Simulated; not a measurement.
# Band gap of BAs (honeycomb monolayer) from density functionals to GW

Wanted: a ladder of band gaps for BAs (honeycomb monolayer), from density functionals to G0W0.

Main program and level: unnamed code; density functionals, hybrids and G0W0, plane waves, PAW.

## 1. Set-up

The cell holds 2 atoms: 1 B and 1 As. Cell: a = 3.384 Å, b = 3.384 Å, c = 23.200 Å, α = 90.0°, β = 90.0°, γ = 120.0°. Vacuum lies along c.

The structure was relaxed with PBE. The runs that relaxed it are not among those shown. The default PAW set here is soft_2. Its files were made with PBE. The Coulomb interaction is cut off across the vacuum.

## 2. PBE on the 6×6×1 mesh

Levels along a band path and on the mesh show where this functional puts the band edges.

This step: DFT, PBE, plane waves, PAW.

The input, input.yaml:

```yaml
crystal:
  lattice:
    - [3.3844929256, 0.0, 0.0]
    - [-1.6922464628, 2.9310568525, 0.0]
    - [0.0, 0.0, 23.2]
  atoms:
    - { symbol: B, position: [0.3333333333, 0.6666666667, 0.4998895178] }
    - { symbol: As, position: [0.6666666667, 0.3333333333, 0.5001104822] }
  periodic: [true, true, false]
kpoints:
  mp_grid: { grid: [6, 6, 1] }
  band_path:
    path:
      - [0, 0, 0]
      - [0.5, 0, 0]
      - [0.3333333333333, 0.3333333333333, 0]
      - [0, 0, 0]
    npoints: 10
hamiltonian:
  xc: pbe
scf:
  occupations: { method: fermi_dirac, width: 0.02 }
  n_extra_bands: 4
output:
  eigenvalues: true
  write_density: true
  write_potential: true
  elf: true
  volumetric_format: npy
```

The run is started by

```console
$ dft run input.yaml --threads 3 --pin off --max-ram 92160MiB --backend cuda --events-out ev --progress --plain --runs-dir out --devices 1 --max-vram 13GiB  # rebuilt from the run's record
```

Numbers of over 12 decimals in the logs are rounded to 6 here.

What it wrote:

```text
scf.n_extra_bands = 4 over 9 filled bands (N_el = 18.0): the run solves 13 bands
GPUs: using 1 of 1 available (devices: 1).
Engine: dft, x86_64-unknown-linux-gnu
Pseudopotentials: kind: paw
Pseudopotential: B, paw, valence charge 3, recommended cutoff 420 eV (normal), B.paw
Pseudopotential: As, paw, valence charge 15, recommended cutoff 420 eV (normal), As.paw
Functional definition: PBE
  parameter kappa = 0.804
  parameter beta = 0.066725
  exchange = pbe_x(kappa = kappa, mu = beta*pi^2/3)
  correlation = pbe_c(beta = beta)
device memory: the entry about to start is reckoned to put 2.3 GiB on a device that reports 48.4 GiB free (of which the cap on the GPU budget leaves the run 13.0 GiB)
GPU FFT provider: cuFFT
GPU libraries: cuBLAS 13.8.2, cuFFT 12.4.0, cuSOLVER 12.3.4
Crystal: 2 atoms, lattice volume = 230.147 Å³
Basis set: ecut = 420 eV, 4517 PW (Γ)
Bands: 13, of which v1, the nominal top of the filled ones, is band 9 counted from 1 (8 counted from 0)
Symmetry: 6 space group operations
Space group: P3m1 (ITA 156), of the structure as read, at distance tolerance 6.1e-5 Å
k-points: 7 of 36 (time reversal used)
Non-local potential: B, projectors of the file, l = 0: 2, l = 1: 2, l = 2: 1
Non-local potential: As, projectors of the file, l = 0: 2, l = 1: 2, l = 2: 3, l = 3: 1
PAW form: soft (Blöchl's): semilocal exchange-correlation on the pseudo side does not see the compensation charge
PAW one-centre angular grid: B, 110 points (default); XC on 64 Gauss nodes
PAW one-centre angular grid: As, 590 points (default); XC on 64 Gauss nodes
Initial density: superposition of atomic densities (neutral atoms: chi_scale 0, normalization atom), corrected by the library's trained network
Initial wavefunctions: pseudopotential atomic-orbital guess
GPU buffer pool allocated for 92160 grid points (all kernels)
GPU transforms: local potential and band sums: pruned to the plane-wave sphere, on 24×24×160
Functional: x = pbe(κ = 0.804, μ = 0.219515), c = pbe(β = 0.066725)
SCF iter   1: F=—  HF=-5011.327697 eV  |F-HF|=—  |Δ(HF+E_count)|=         —  Δρ=7.76e-4  dr2=1.09e-3  ethr=1.77e-3  ⟨swp⟩=9.4  Hψ=719  notcnv=0
preconditioner: auto → none  [insulator: Δε(μ)=0.726 eV  Ē_g=10.943 eV  σ=0.020 eV  W_gap=1.00  n_scr=12 (ndim 8)  ℏωp=6.9 eV  f_vac=0.805  D(μ)=0.00/eV (n_scr^D=0)  ε∞_Penn≈1.4]
SCF iter   2: F=—  HF=-5011.328821 eV  |F-HF|=—  |Δ(HF+E_count)|=   1.12e-3  Δρ=3.20e-4  dr2=1.79e-4  ethr=6.06e-6  ⟨swp⟩=4.6  Hψ=314  notcnv=0
SCF iter   3: F=—  HF=-5011.329522 eV  |F-HF|=—  |Δ(HF+E_count)|=   7.01e-4  Δρ=1.32e-4  dr2=3.89e-5  ethr=9.96e-7  ⟨swp⟩=3.3  Hψ=171  notcnv=0
SCF iter   4: F=—  HF=-5011.329648 eV  |F-HF|=—  |Δ(HF+E_count)|=   1.26e-4  Δρ=1.62e-5  dr2=5.66e-7  ethr=2.16e-7  ⟨swp⟩=3.7  Hψ=209  notcnv=0
SCF iter   5: F=—  HF=-5011.329648 eV  |F-HF|=—  |Δ(HF+E_count)|=   1.30e-7  Δρ=6.31e-6  dr2=1.08e-7  ethr=3.15e-9  ⟨swp⟩=2.9  Hψ=199  notcnv=0
SCF iter   6: F=—  HF=-5011.329648 eV  |F-HF|=—  |Δ(HF+E_count)|=   9.76e-8  Δρ=3.17e-6  dr2=1.26e-7  ethr=5.56e-10  ⟨swp⟩=7.3  Hψ=366  notcnv=0
iter 7 met the thresholds in force, and the SCF goes on: an eigenvalue changes by 10.28 meV, over its tolerance of 10.00 meV (output.eigenvalues, Limitations)
SCF iter   7: F=-5011.329648 eV  HF=-5011.329648 eV  |F-HF|=2.29e-8  |Δ(HF+E_count)|=   5.25e-8  Δρ=1.31e-6  dr2=4.05e-9  ethr=5.56e-10  ⟨swp⟩=3.1  Hψ=309  notcnv=0
SCF iter   8: F=-5011.329648 eV  HF=-5011.329648 eV  |F-HF|=2.18e-9  |Δ(HF+E_count)|=   2.64e-8  Δρ=2.63e-7  dr2=1.13e-10  ethr=2.25e-11  ⟨swp⟩=3.4  Hψ=399  notcnv=0
SCF 1 converged in 8 iterations: F = -5011.329648 eV  dr2 = 1.13e-10
[...]
device memory: the entry about to start is reckoned to put 1.1 GiB on a device that reports 48.6 GiB free (of which the cap on the GPU budget leaves the run 13.0 GiB)
NSCF: frozen V_eff on 31 k-points, pencils in batches of 32, up to order 60
WARN: The output density's exchange-correlation potential varies sharply where the density is thin. Do not read a vacuum level from v_tot or v_xc, or from such a field of the output density. On a cell that repeats whose density bears no net charge and no dipole along the vacuum's axis use v_es (v_loc + v_h of the components); under efield.dipole_correction with no amplitude use v_es + v_field, which holds any externa [...]
SCF converged after 8 iterations
an eigenvalue changed by more than its tolerance at an iteration that met the thresholds in force, so the SCF went on 1 time: the last check found none over its tolerance
Free energy (F): -5011.329648 eV
Harris-Foulkes:  -5011.329648 eV  (|F-HF|=2.18e-9)
Internal energy: -5011.329648 eV  (E = F + TS)
E sigma→0 (E₀):  -5011.329648 eV
Fermi energy:    -4.531093 eV
--- Per-component energies (eV) ---
  E_band       = -491.629319
  E_kinetic    = 149.298295
  E_local      = -17214.817377  (includes V_loc(G=0)·N_el)
  E_nonlocal   = -657.570604
  E_hartree    = 8559.767900
  E_xc         = -109.689388
  E_vxc        = -115.218052  (∫ρ·V_xc dr)
  E_paw        = -1915.182017  (= ΣΔE_a)
  E_vpaw       = 227.142203  (= ΣTr[D̂ρ^β])
  E_aug_tail   = 0.000004  (compensation charges beyond the density's cutoff)
  E_ewald      = 6176.863540
  E_smearing   = -0.000000  (= −TS)
  E_closure    = 0.000000  (closes the sum)
  Σ components = -5011.329648   (vs F -5011.329648, Δ=0.00e0)
--- Band table (eV; the first three rows and the last of 7) ---
  k-point 0: bands = [... 5 lower, -18.7268, -8.8248, -6.4474, -6.4474, -1.3037 (-1.3038°), -1.1152 (-1.1153°), -0.2589, -0.0926]
  k-point 1: bands = [... 5 lower, -18.3464, -8.4583, -8.3931, -7.1421, -1.2674 (-1.2674°), -0.7775 (-0.7777°), 0.2000, 0.9800]
  k-point 2: bands = [... 5 lower, -17.2868, -11.4522, -8.1194, -7.1683, -2.0915, -1.6149, 0.6112, 1.6443]
  k-point 6: bands = [... 5 lower, -15.8380, -12.8044, -10.8916, -4.9014, -4.1607, 1.5103, 1.6895, 3.5662]
  ° read free of the cell's end (the report's vacuum.weakly_bound_levels)
```

It took 7.4 s on 1 × NVIDIA H100 80GB HBM3 (shared by 6 runs) with 3 threads of AMD EPYC 7R13 (Zen 3), shared host; peak memory 0.97 GiB.

In the SCF lines HF is the Harris–Foulkes energy and dr2 the Hartree energy of the density residual, in eV; the loop may stop once dr2 is under the threshold and the program's other checks hold. Hψ counts applications of the Hamiltonian.

This step gave:

| Item | Value |
| --- | --- |
| filled bands | 9 |
| gap | 0.7407 eV |
| valence top at | K |
| conduction bottom at | K |
| least direct gap | 0.7407 eV |
| cell height | 23.2 Å |
| thickness between outer atoms | 0.005126 Å |
| ionisation potential (top face) | 4.900 eV |
| electron affinity (top face) | 4.159 eV |

Over mesh and path the gap is 0.741 eV, direct, at k = (0.333, 0.333, 0.000). The program's warnings for this run: xc potential rough in thin density.

## 3. PBE+SOC on the 9×9×1 mesh

This run has two-component orbitals with spin-orbit coupling.

This step: DFT, PBE with spin-orbit coupling, plane waves, PAW.

Changes to input.yaml since step 2:

```diff
@@ -10,3 +10,3 @@
 kpoints:
-  mp_grid: { grid: [6, 6, 1] }
+  mp_grid: { grid: [9, 9, 1] }
   band_path:
@@ -22,3 +22,6 @@
   occupations: { method: fermi_dirac, width: 0.02 }
-  n_extra_bands: 4
+  n_extra_bands: 8
+magnetization:
+  noncollinear: true
+  spin_orbit: true
 output:
```

What it wrote:

```text
[...]
GPUs: using 1 of 1 available (devices: 1).
[...]
non-collinear run that drives no moment, with spin-orbit: no starting moment large enough to seed its density (crystal.atoms[].spin), no starting occupations that ask for one, no magnetisation constraint and no magnetic field, so the semilocal B_xc is pinned to zero
[...]
GPU FFT provider: cuFFT
GPU libraries: cuBLAS 13.8.2, cuFFT 12.4.0, cuSOLVER 12.3.4
Crystal: 2 atoms, lattice volume = 230.147 Å³
Basis set: ecut = 420 eV, 4517 PW (Γ)
Bands: 26, of which v1, the nominal top of the filled ones, is band 18 counted from 1 (17 counted from 0)
Symmetry: 6 space group operations + 6 with time reversal
[...]
k-points: 12 of 81 (time reversal used)
Projection manifold: j_resolved (fully-relativistic pseudo-atomic orbitals)
[...]
GPU buffer pool allocated for 92160 grid points (all kernels)
[...]
Absolute magnetization: 0.0000 μB (∫|m|)
  site 0: m = (+0.0000, +0.0000, +0.0000) μB, |m| = 0.0000 μB  (R = 0.81 Å)
  site 1: m = (+0.0000, +0.0000, +0.0000) μB, |m| = 0.0000 μB  (R = 0.81 Å)
Free energy (F): -5011.468764 eV
[...]
Internal energy: -5011.468764 eV  (E = F + TS)
E sigma→0 (E₀):  -5011.468764 eV
Fermi energy:    -4.530811 eV
[...]
--- Band table (eV; the first three rows and the last of 12) ---
  k-point 0: bands = [... 14 lower, -6.5169, -6.5169, -6.3729, -6.3729, -1.3011 (-1.3012°), -1.3011 (-1.3012°), -1.1130 (-1.1131°), -1.1130 (-1.1131°), ... 4 higher]
  k-point 1: bands = [... 14 lower, -7.4982, -7.4978, -6.7909, -6.7909, -1.1058 (-1.1059°), -1.1058 (-1.1058°), -0.9674 (-0.9675°), -0.9674 (-0.9675°), ... 4 higher]
  k-point 2: bands = [... 14 lower, -8.0691, -8.0688, -7.4943, -7.4943, -1.5586, -1.5584, -0.4179 (-0.4181°), -0.4176 (-0.4178°), ... 4 higher]
  k-point 11: bands = [... 14 lower, -10.9524, -10.8296, -4.9101, -4.9080, -4.1542, -4.1509, 1.5089, 1.5148, ... 4 higher]
  ° read free of the cell's end (the report's vacuum.weakly_bound_levels)
[key lines of the parts left out:]
SCF converged after 8 iterations
Magnetization: |M| = 0.0000 μB,  M = (+0.0000, +0.0000, +0.0000) μB
```

The job ended after 9.2 s (1 × NVIDIA H100 80GB HBM3 (shared by 6 runs) with 3 threads; peak memory 1.1 GiB).

This step gave:

```
filled bands                    : 18
gap                             : 0.7539 eV
valence top at                  : K
conduction bottom at            : K
least direct gap                : 0.7539 eV
cell height                     : 23.2 Å
thickness between outer atoms   : 0.005126 Å
ionisation potential (top face) : 4.906 eV
electron affinity (top face)    : 4.152 eV
```

Over mesh and path the gap is 0.754 eV, direct, at k = (0.333, 0.333, 0.000). PBE+SOC against PBE: 0.754 − 0.741 = +0.013 eV. The runs also differ in mesh (6×6×1 and 9×9×1), so how much of this comes from spin-orbit coupling alone is not known. The program's warnings for this run: xc potential rough in thin density.

## 4. HSE06 on the 6×6×1 mesh

HSE06 mixes in a quarter of exact exchange at short range.

This step: DFT, HSE06, plane waves, PAW.

The input, input.yaml:

```yaml
crystal:
  lattice:
    - [3.3844929256, 0.0, 0.0]
    - [-1.6922464628, 2.9310568525, 0.0]
    - [0.0, 0.0, 23.2]
  atoms:
    - { symbol: B, position: [0.3333333333, 0.6666666667, 0.4998895178] }
    - { symbol: As, position: [0.6666666667, 0.3333333333, 0.5001104822] }
  periodic: [true, true, false]
kpoints:
  mp_grid: { grid: [6, 6, 1] }
  band_path:
    path: [[0.0, 0.0, 0.0], [0.5, 0.0, 0.0], [0.3333333333, 0.3333333333, 0.0]]
    npoints: 1
hamiltonian:
  xc: hse06
scf:
  occupations: { method: fixed }
  n_extra_bands: 4
  convergence: { dr2_threshold: 1.0e-10 }
output:
  eigenvalues: true
```

What it wrote:

```text
[...]
GPUs: using 1 of 1 available (devices: 1).
[...]
davidson cushion auto → on  (no smearing: the cushion is to keep the highest requested band from converging to the state above it; pin scf.eigensolver.cushion to override)
[...]
GPU FFT provider: cuFFT
GPU libraries: cuBLAS 13.8.2, cuFFT 12.4.0, cuSOLVER 12.3.4
Crystal: 2 atoms, lattice volume = 230.147 Å³
Basis set: ecut = 420 eV, 4517 PW (Γ)
[...]
--- Band table (eV; the first three rows and the last of 7) ---
  k-point 0: bands = [... 5 lower, -20.6013, -9.7051, -7.1264, -7.1264, -1.1309, -0.5197, -0.1764, 0.3887]
  k-point 1: bands = [... 5 lower, -20.1758, -9.2807, -9.2064, -7.8692, -0.8071, -0.6166, 0.2975, 1.0240]
  k-point 2: bands = [... 5 lower, -18.9814, -12.6070, -8.9359, -7.7848, -1.7065, -1.2267, 0.7834, 1.7427]
  k-point 6: bands = [... 5 lower, -17.2935, -14.2067, -11.9372, -5.2184, -4.0464, 1.7744, 2.3948, 3.9531]
  the weakly bound empty levels are not read free of the cell's end (exact_exchange)
[key lines of the parts left out:]
Free energy (F): -5012.593831 eV
Fermi energy:    -5.218364 eV
```

Wall time 18 s (1 × NVIDIA H100 80GB HBM3 (shared by 6 runs) with 3 threads); peak memory 1.4 GiB; 18 s of CPU time.

Numbers from this step:

* gap: 1.172 eV
* valence top at: K
* conduction bottom at: K
* least direct gap: 1.172 eV
* ionisation potential (top face): 5.217 eV
* electron affinity (top face): 4.045 eV
* exact-exchange fraction: 0.25

Over mesh and listed points the gap is 1.172 eV, direct, at k = (0.333, 0.333, 0.000). HSE06 against PBE: 1.172 − 0.741 = +0.431 eV, with the same mesh, files and cutoff, and both edges at the same k points.

## 5. PBE0 on the 6×6×1 mesh

PBE0 mixes in a quarter of exact exchange at all distances.

This step: DFT, PBE0, plane waves, PAW.

Changes to input.yaml since step 4:

```diff
@@ -15,3 +15,3 @@
 hamiltonian:
-  xc: hse06
+  xc: pbe0
 scf:
@@ -19,3 +19,2 @@
   n_extra_bands: 4
-  convergence: { dr2_threshold: 1.0e-10 }
 output:
```

What it wrote:

```text
[...]
GPUs: using 1 of 1 available (devices: 1).
[...]
GPU FFT provider: cuFFT
GPU libraries: cuBLAS 13.8.2, cuFFT 12.4.0, cuSOLVER 12.3.4
Crystal: 2 atoms, lattice volume = 230.147 Å³
Basis set: ecut = 420 eV, 4517 PW (Γ)
Bands: 13, of which v1, the nominal top of the filled ones, is band 9 counted from 1 (8 counted from 0)
Symmetry: 6 space group operations
[...]
k-points: 7 of 36 (time reversal used)
[...]
--- Band table (eV; the first three rows and the last of 7) ---
  k-point 0: bands = [... 5 lower, -21.0358, -10.1298, -7.4915, -7.4915, -0.8289, -0.1628, -0.0082, 0.6111]
  k-point 1: bands = [... 5 lower, -20.6098, -9.6715, -9.6258, -8.2415, -0.4528, -0.3095, 0.4696, 1.0851]
  k-point 2: bands = [... 5 lower, -19.4143, -13.0269, -9.3185, -8.1861, -1.3467, -0.8478, 1.0875, 1.9189]
  k-point 6: bands = [... 5 lower, -17.7225, -14.6308, -12.3574, -5.5146, -3.7569, 2.1323, 2.7844, 4.3152]
  the weakly bound empty levels are not read free of the cell's end (exact_exchange)
[key lines of the parts left out:]
Free energy (F): -5012.601148 eV
Fermi energy:    -5.514639 eV
```

The job ended after 11 s (1 × NVIDIA H100 80GB HBM3 (shared by 6 runs) with 3 threads; peak memory 1.4 GiB).

This step gave:

```yaml
gap: 1.758 eV
valence_top_at: K
conduction_bottom_at: K
least_direct_gap: 1.758 eV
ionisation_potential_top_face: 5.514 eV
electron_affinity_top_face: 3.756 eV
exact_exchange_fraction: 0.25
```

Over mesh and listed points the gap is 1.758 eV, direct, at k = (0.333, 0.333, 0.000). PBE0 against HSE06: 1.758 − 1.172 = +0.586 eV, with the same mesh, files and cutoff, and both edges at the same k points.

## 6. G0W0@PBE, 9×9×1 mesh, 602 empty bands, screening to 110 eV

G0W0 replaces the xc potential by a self-energy built once from the orbitals of the start. Levels are corrected in the window of bands that the input names, at points of the mesh.

This step: G0W0 on PBE, plane waves, PAW.

The input, input.yaml:

```yaml
crystal:
  lattice:
    - [3.3844929256, 0.0, 0.0]
    - [-1.6922464628, 2.9310568525, 0.0]
    - [0.0, 0.0, 23.2]
  atoms:
    - { symbol: B, position: [0.3333333333, 0.6666666667, 0.4998895178] }
    - { symbol: As, position: [0.6666666667, 0.3333333333, 0.5001104822] }
  periodic: [true, true, false]
kpoints:
  mp_grid: { grid: [9, 9, 1] }
hamiltonian:
  xc: pbe
scf:
  occupations: { method: fixed }
  convergence: { dr2_threshold: 1.0e-10 }
gw:
  n_empty_bands: 602
  ecut_chi: 110.0
  qp_bands: [v2, c2]
  qp_kpoints: band_edges
  screening: { model: contour_deformation }
```

What it wrote:

```text
GPUs: using 1 of 1 available (devices: 1).
[...]
GPU FFT provider: cuFFT
GPU libraries: cuBLAS 13.8.2, cuFFT 12.4.0, cuSOLVER 12.3.4
Crystal: 2 atoms, lattice volume = 230.147 Å³
Basis set: ecut = 420 eV, 4517 PW (Γ)
Bands: 13, of which v1, the nominal top of the filled ones, is band 9 counted from 1 (8 counted from 0)
Symmetry: 6 space group operations
[...]
k-points: 12 of 81 (time reversal used)
[...]
10    11      0.5702    -8.0295    -5.3867   -13.7981  0.6156     1.0144     0.9522  root
    11     8    -10.8890   -17.0813     3.5656   -13.0831  0.5450   -11.3768   -11.3216  root ?
    11     9     -4.9078   -13.4672     0.3209   -12.7283  0.6369    -5.3637    -5.3258  root
    11    10     -4.1524    -7.9116    -3.0034   -11.0684  0.6292    -3.9956    -3.9990  root
    11    11      1.5113    -3.2744    -3.8068    -7.1550  0.6800     1.5856     1.5851  root
[key lines of the parts left out:]
SCF converged after 9 iterations
Free energy (F): -5011.342156 eV
Fermi energy:    -4.907758 eV
```

The job ended after 55 s (1 × NVIDIA H100 80GB HBM3 (shared by 6 runs) with 3 threads; peak memory 2.6 GiB).

This step gave:

```
bands summed                                    : 611
plane waves in the screening matrix             : 573
G0W0 gap over the corrected points              : 1.327 eV
k of the valence top                            : 0.3333, 0.3333, 0
k of the conduction bottom                      : 0.3333, 0.3333, 0
starting gap on the mesh                        : 0.7554 eV
Z at the valence top                            : 0.6369
Z at the conduction bottom                      : 0.6292
least direct G0W0 gap over the corrected points : 1.327 eV
```

Over 8 of 12 irreducible mesh points the G0W0 gap is 1.327 eV, direct, at k = (0.333, 0.333, 0.000). The PBE gap of this run on the mesh is 0.755 eV. The two states that bound the G0W0 gap lie that far apart at the start, so the correction of the gap is 1.327 − 0.755 = +0.572 eV. The program marks 6 of the 32 corrected levels as in doubt (Z under floor), neither edge state among them.

(Part 1 of 2 ends here.)

[Paths, hosts, dates, memory and timing lines, banners, echoed tables and standing remarks are left out of the program output.]

[Logs are printed without paths, hosts, clocks, repeated set-up lines and the standing remarks that a program may print on its own settings, such as how far it seeks lower states.]

[Runs of the session that timed out or met a known fault of the program may be left out.]

[Cells called generated may have been cut or substituted from an entry of the Crystallography Open Database or the Materials Project.]

[Hosts, paths, dates, database ids (printed as entryN), source tags and the programs' standing remarks are cut or masked in the printed files.]
